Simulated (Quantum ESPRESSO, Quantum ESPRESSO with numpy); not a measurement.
# Carriers in AlGa7N8 (alloy, x = 0.875, one random ordering in a cell of 16 atoms, cell built by hand), part 7 of 7

Wanted: the gap, valleys, effective masses and constant-relaxation-time transport of AlGa7N8 (alloy, x = 0.875, one random ordering in a cell of 16 atoms, cell built by hand).

Quantum ESPRESSO 7.5; DFT PBEsol, scalar-relativistic, plane waves, GBRV ultrasoft pseudopotentials.

So far. Step 6 (Bands along a path): On this path the gap is direct, 1.98 eV, with the valence top at Γ and the conduction bottom at Γ. Step 7 (Effective masses): The refined gap is 1.984 eV, within a few meV of the value on the ground-state mesh. The valence top is threefold here, which spin–orbit coupling would split.

The structure was built from a prototype and need not be the compound's stable phase.

### Step 8. Transport from the interpolated bands

The bands are interpolated by star functions and summed on a fine mesh. With rigid bands and one relaxation time τ, the Seebeck coefficient is free of τ and the conductivities scale with it.

This step: DFT PBEsol, scalar-relativistic, plane waves, GBRV ultrasoft pseudopotentials (Quantum ESPRESSO with numpy post-processing).

This step gave:

* hole density-of-states mass at 300 K: 2.94 m_e, all valleys
* electron density-of-states mass at 300 K: 0.173 m_e, all valleys; rough where light
* gap used: 1.984 eV

Rigid bands, constant relaxation time; rows that the mesh does not resolve are left out; x, y and z agree. Transport, by row, the first 40 of 44 rows:

| T (K) | doping (cm^-3, + holes) | mu - E_VBM (eV) | S x (uV/K) | sigma/tau x (1/(Ω m s)) | kappa_e/tau x (W/(m K s)) | S² sigma/tau x (W/(m K² s)) | R_H, B along z (cm³/C) | Lorenz number (1e-8 V²/K²) | conductivity mass (m_e) | minority/majority carriers | mean S with tau ~ 1/DOS (uV/K) |
| --- | --- | --- | --- | --- | --- | --- | --- | --- | --- | --- | --- |
| 300 | -1.00e21 | 3.163 | -9.2 | 6.20e19 | 4.61e14 | 5.30e9 | -0.0062 | 2.48 | 0.455 | 9.40e-55 | 4.7 |
| 300 | -3.00e20 | 2.64 | -15.8 | 2.62e19 | 1.92e14 | 6.53e9 | -0.0208 | 2.44 | 0.323 | 1.90e-45 | -4.7 |
| 300 | -1.00e20 | 2.347 | -30.2 | 1.08e19 | 7.86e13 | 9.88e9 | -0.0625 | 2.42 | 0.26 | 4.70e-40 | -11.3 |
| 300 | -3.00e19 | 2.163 | -58.6 | 3.84e18 | 2.67e13 | 1.32e10 | -0.209 | 2.32 | 0.22 | 1.90e-36 | -37.7 |
| 300 | -1.00e18 | 1.973 | -270.3 | 1.53e17 | 8.58e11 | 1.12e10 | -6.24 | 1.87 | 0.184 | 9.10e-32 | -222.9 |
| 300 | -1.00e17 | 1.909 | -464.7 | 1.54e16 | 8.47e10 | 3.33e9 | -62.4 | 1.83 | 0.183 | 1.10e-29 | -413.4 |
| 300 | 1.00e17 | 0.1847 | 862.5 | 2.72e15 | 1.52e10 | 2.03e9 | 71.1 | 1.85 | 1.03 | 1.10e-29 | 804.7 |
| 300 | 1.00e18 | 0.1251 | 664.1 | 2.73e16 | 1.52e11 | 1.20e10 | 7.1 | 1.85 | 1.03 | 1.10e-31 | 606.4 |
| 300 | 3.00e18 | 0.0966 | 569.5 | 8.18e16 | 4.55e11 | 2.65e10 | 2.37 | 1.85 | 1.03 | 1.20e-32 | 512.2 |
| 300 | 1.00e19 | 0.0651 | 466.1 | 2.73e17 | 1.52e12 | 5.94e10 | 0.707 | 1.85 | 1.03 | 1.10e-33 | 409.7 |
| 300 | 3.00e19 | 0.0355 | 372.3 | 8.24e17 | 4.56e12 | 1.14e11 | 0.233 | 1.84 | 1.03 | 1.10e-34 | 318.5 |
| 300 | 1.00e20 | 4.00e-4 | 271.2 | 2.79e18 | 1.53e13 | 2.05e11 | 0.068 | 1.83 | 1.01 | 8.70e-36 | 225.5 |
| 300 | 3.00e20 | -0.0388 | 181.4 | 8.63e18 | 4.76e13 | 2.84e11 | 0.0214 | 1.84 | 0.979 | 6.40e-37 | 150.5 |
| 300 | 1.00e21 | -0.1063 | 91.9 | 2.96e19 | 1.84e14 | 2.50e11 | 0.00597 | 2.08 | 0.952 | 1.40e-38 | 71.1 |
| 600 | -3.00e20 | 2.635 | -33.1 | 2.60e19 | 3.74e14 | 2.85e10 | -0.0208 | 2.39 | 0.325 | 9.80e-23 | -9.8 |
| 600 | -1.00e20 | 2.339 | -59.5 | 1.07e19 | 1.48e14 | 3.79e10 | -0.0626 | 2.3 | 0.263 | 9.10e-20 | -24.1 |
| 600 | -3.00e19 | 2.148 | -110.4 | 3.72e18 | 4.76e13 | 4.54e10 | -0.21 | 2.13 | 0.227 | 1.20e-17 | -70.7 |
| 600 | -1.00e19 | 2.042 | -179.6 | 1.34e18 | 1.59e13 | 4.31e10 | -0.63 | 1.98 | 0.211 | 2.80e-16 | -134.4 |
| 600 | -3.00e18 | 1.96 | -272.2 | 4.15e17 | 4.71e12 | 3.07e10 | -2.1 | 1.89 | 0.204 | 4.50e-15 | -223.3 |
| 600 | -1.00e18 | 1.898 | -363.4 | 1.40e17 | 1.56e12 | 1.85e10 | -6.3 | 1.86 | 0.201 | 4.60e-14 | -313 |
| 600 | -1.00e17 | 1.776 | -560.2 | 1.41e16 | 1.56e11 | 4.41e9 | -63 | 1.85 | 0.2 | 4.80e-12 | -508.9 |
| 600 | 1.00e17 | 0.4288 | 938.6 | 2.86e15 | 2.85e10 | 2.52e9 | 62.8 | 1.66 | 0.984 | 4.90e-12 | 899.7 |
| 600 | 1.00e18 | 0.3097 | 740.2 | 2.86e16 | 2.85e11 | 1.57e10 | 6.28 | 1.66 | 0.984 | 4.90e-14 | 701.3 |
| 600 | 3.00e18 | 0.2529 | 645.5 | 8.59e16 | 8.55e11 | 3.58e10 | 2.09 | 1.66 | 0.984 | 5.40e-15 | 606.7 |
| 600 | 1.00e19 | 0.1903 | 541.8 | 2.86e17 | 2.85e12 | 8.41e10 | 0.627 | 1.66 | 0.984 | 4.80e-16 | 503.1 |
| 600 | 3.00e19 | 0.1327 | 447.3 | 8.60e17 | 8.58e12 | 1.72e11 | 0.209 | 1.66 | 0.983 | 5.30e-17 | 409 |
| 600 | 1.00e20 | 0.0676 | 344.1 | 2.87e18 | 2.88e13 | 3.40e11 | 0.0622 | 1.67 | 0.981 | 4.50e-18 | 307.2 |
| 600 | 3.00e20 | 0.0027 | 250.9 | 8.66e18 | 8.86e13 | 5.45e11 | 0.0204 | 1.71 | 0.977 | 4.30e-19 | 217 |
| 600 | 1.00e21 | -0.0877 | 153.6 | 2.88e19 | 3.15e14 | 6.81e11 | 0.00598 | 1.82 | 0.977 | 2.20e-20 | 123.9 |
| 900 | -3.00e20 | 2.625 | -49.7 | 2.57e19 | 5.41e14 | 6.35e10 | -0.0209 | 2.34 | 0.328 | 5.00e-15 | -15.4 |
| 900 | -1.00e20 | 2.324 | -87.3 | 1.05e19 | 2.07e14 | 7.97e10 | -0.063 | 2.2 | 0.27 | 7.30e-13 | -41 |
| 900 | -3.00e19 | 2.122 | -153 | 3.56e18 | 6.50e13 | 8.34e10 | -0.211 | 2.03 | 0.237 | 3.30e-11 | -102.6 |
| 900 | -1.00e19 | 1.998 | -231.6 | 1.26e18 | 2.18e13 | 6.74e10 | -0.634 | 1.93 | 0.224 | 4.90e-10 | -178.7 |
| 900 | -3.00e18 | 1.89 | -328.9 | 3.86e17 | 6.53e12 | 4.17e10 | -2.12 | 1.88 | 0.219 | 6.60e-9 | -274.4 |
| 900 | -1.00e18 | 1.8 | -421.5 | 1.30e17 | 2.17e12 | 2.30e10 | -6.35 | 1.86 | 0.217 | 6.30e-8 | -366.5 |
| 900 | -1.00e17 | 1.619 | -619.1 | 1.30e16 | 2.17e11 | 4.98e9 | -63.5 | 1.86 | 0.217 | 6.50e-6 | -563.7 |
| 900 | 1.00e17 | 0.6926 | 980.3 | 2.81e15 | 3.92e10 | 2.70e9 | 60.4 | 1.55 | 1 | 6.50e-6 | 939.1 |
| 900 | 1.00e18 | 0.514 | 782 | 2.81e16 | 3.86e11 | 1.72e10 | 6.04 | 1.53 | 1 | 6.50e-8 | 745.7 |
| 900 | 3.00e18 | 0.4287 | 687.3 | 8.43e16 | 1.16e12 | 3.98e10 | 2.01 | 1.53 | 1 | 7.20e-9 | 651.1 |
| 900 | 1.00e19 | 0.3351 | 583.6 | 2.81e17 | 3.86e12 | 9.57e10 | 0.604 | 1.53 | 1 | 6.40e-10 | 547.4 |

Mean of the diagonal. Table of Seebeck coefficient by p-type doping:

| p-type doping (cm^-3) | 300 K (μV/K) | 600 K (μV/K) | 900 K (μV/K) |
| --- | --- | --- | --- |
| 1.0e17 | 862 | 939 | 980 |
| 1.0e18 | 664 | 740 | 782 |
| 3.0e18 | 570 | 646 | 687 |
| 1.0e19 | 466 | 542 | 584 |
| 3.0e19 | 372 | 447 | 489 |
| 1.0e20 | 271 | 344 | 386 |
| 3.0e20 | 181 | 251 | 292 |
| 1.0e21 | 91.9 | 154 | 191 |

The density of states has structure finer than the step of the table below, so its rows give means over 0.2 eV, whole bins alone (the curve runs from -1.5 to 3.48 eV). Peaks (eV: height): -1.36: 12.0, -1.00: 12.1, -0.82: 10.5.

The density of states by energy, zero at the valence-band maximum; means over each step:

| energy (eV) | density of states (states/eV/cell) |
| --- | --- |
| -1.4 | 11.0 |
| -1.2 | 11.2 |
| -1.0 | 10.4 |
| -0.8 | 8.49 |
| -0.6 | 5.40 |
| -0.4 | 4.96 |
| -0.2 | 3.21 |
| 0.0 | 0.777 |
| 0.2 | 0 |
| 0.4 | 0 |
| 0.6 | 0 |
| 0.8 | 0 |
| 1.0 | 0 |
| 1.2 | 0 |
| 1.4 | 0 |
| 1.6 | 0 |
| 1.8 | 0 |
| 2.0 | 0.0137 |
| 2.2 | 0.0558 |
| 2.4 | 0.100 |
| 2.6 | 0.149 |
| 2.8 | 0.206 |
| 3.0 | 0.271 |
| 3.2 | 0.400 |

Settings: bands on 8×8×8 points, 216 star functions (5 a point), sums on 60×60×60; no shift of the gap.

The thermal density-of-states mass of electrons, 0.17 mₑ, agrees with 0.18 mₑ from the curvature and the valley count.

### Step 9. Summary of results

| Quantity | Value |
| --- | --- |
| gap | 1.984 eV, direct |
| valence-band maximum | Γ |
| conduction-band minimum | Γ |
| electron masses (mₑ) | 0.177, 0.177, 0.177 |
| hole masses along [100], from the top branch down (mₑ) | 0.94, 0.94, 0.182 |
| hole masses along [111], from the top branch down (mₑ) | 2.2, 2.2, 0.149 |
| Seebeck coefficient at 300 K, p-type 1e19 cm⁻³ (x, y, z) | 466, 466, 466 µV/K |

AlGa7N8 (alloy, x = 0.875, one random ordering in a cell of 16 atoms, cell built by hand) has a direct gap of 1.98 eV at this level, from Γ to Γ, with conductivity masses of 0.18 mₑ (from the curvature) for electrons and 1.0 mₑ (thermal average) for holes. The conduction valley is nearly isotropic. The valence top is 3-fold degenerate, so holes have several branches whose masses depend on direction. Spin–orbit coupling, left out here, would split a branch off, which lowers the hole density of states and the p-type Seebeck coefficient. At 1e20 cm⁻³ and 300 K the power factor over τ is larger for holes, by a factor of 21; equal relaxation times are assumed, which favours heavy bands. In a two-band k·p picture mₑ/m* = 1 + E_P/E_g, which gives a Kane energy of 9 eV: the mass scales with the gap, so a level that opens the gap makes the electrons heavier. Between 1e17 and 1e18 cm⁻³ the Seebeck coefficient of holes falls by 198 µV/K, the (k/e) ln 10 = 198 µV/K a decade of a non-degenerate gas. Semilocal functionals usually give gaps that are too small, and light masses that are too light along with them. Spin–orbit coupling is left out, which can shift and split bands of the heavier elements. One small ordered cell stands for the alloy; a random alloy has other splittings and another bowing.

Wall times in the study that this comes from, which may hold more runs than are used here (Quantum ESPRESSO's pw.x, PBEsol, AlGa7N8, 16 atoms, cutoff 45 Ry), all on 4 MPI ranks of Intel Xeon Platinum 8259CL at 2.50GHz (Skylake/Cascade Lake), shared host:

| run | k-mesh | dense mesh | runs | wall time |
| --- | --- | --- | --- | --- |
| SCF | 4×4×4 | – | 1 | 49 s |
| cell relaxation | 6×6×6 | – | 1 | 8.5 min |
| SCF | 6×6×6 | – | 1 | 1.7 min |
| states at fixed density | 8×8×8 | 8×8×8 | 1 | 1.8 min |
| bands at fixed density | – | – | 2 | 3 to 5.8 min each |

Each time is that of one step. Some steps read the files of earlier runs, which need not all be listed here.

[Hosts, paths, dates, database ids (printed as entryN), source tags and the programs' standing remarks are cut or masked in the printed files.]
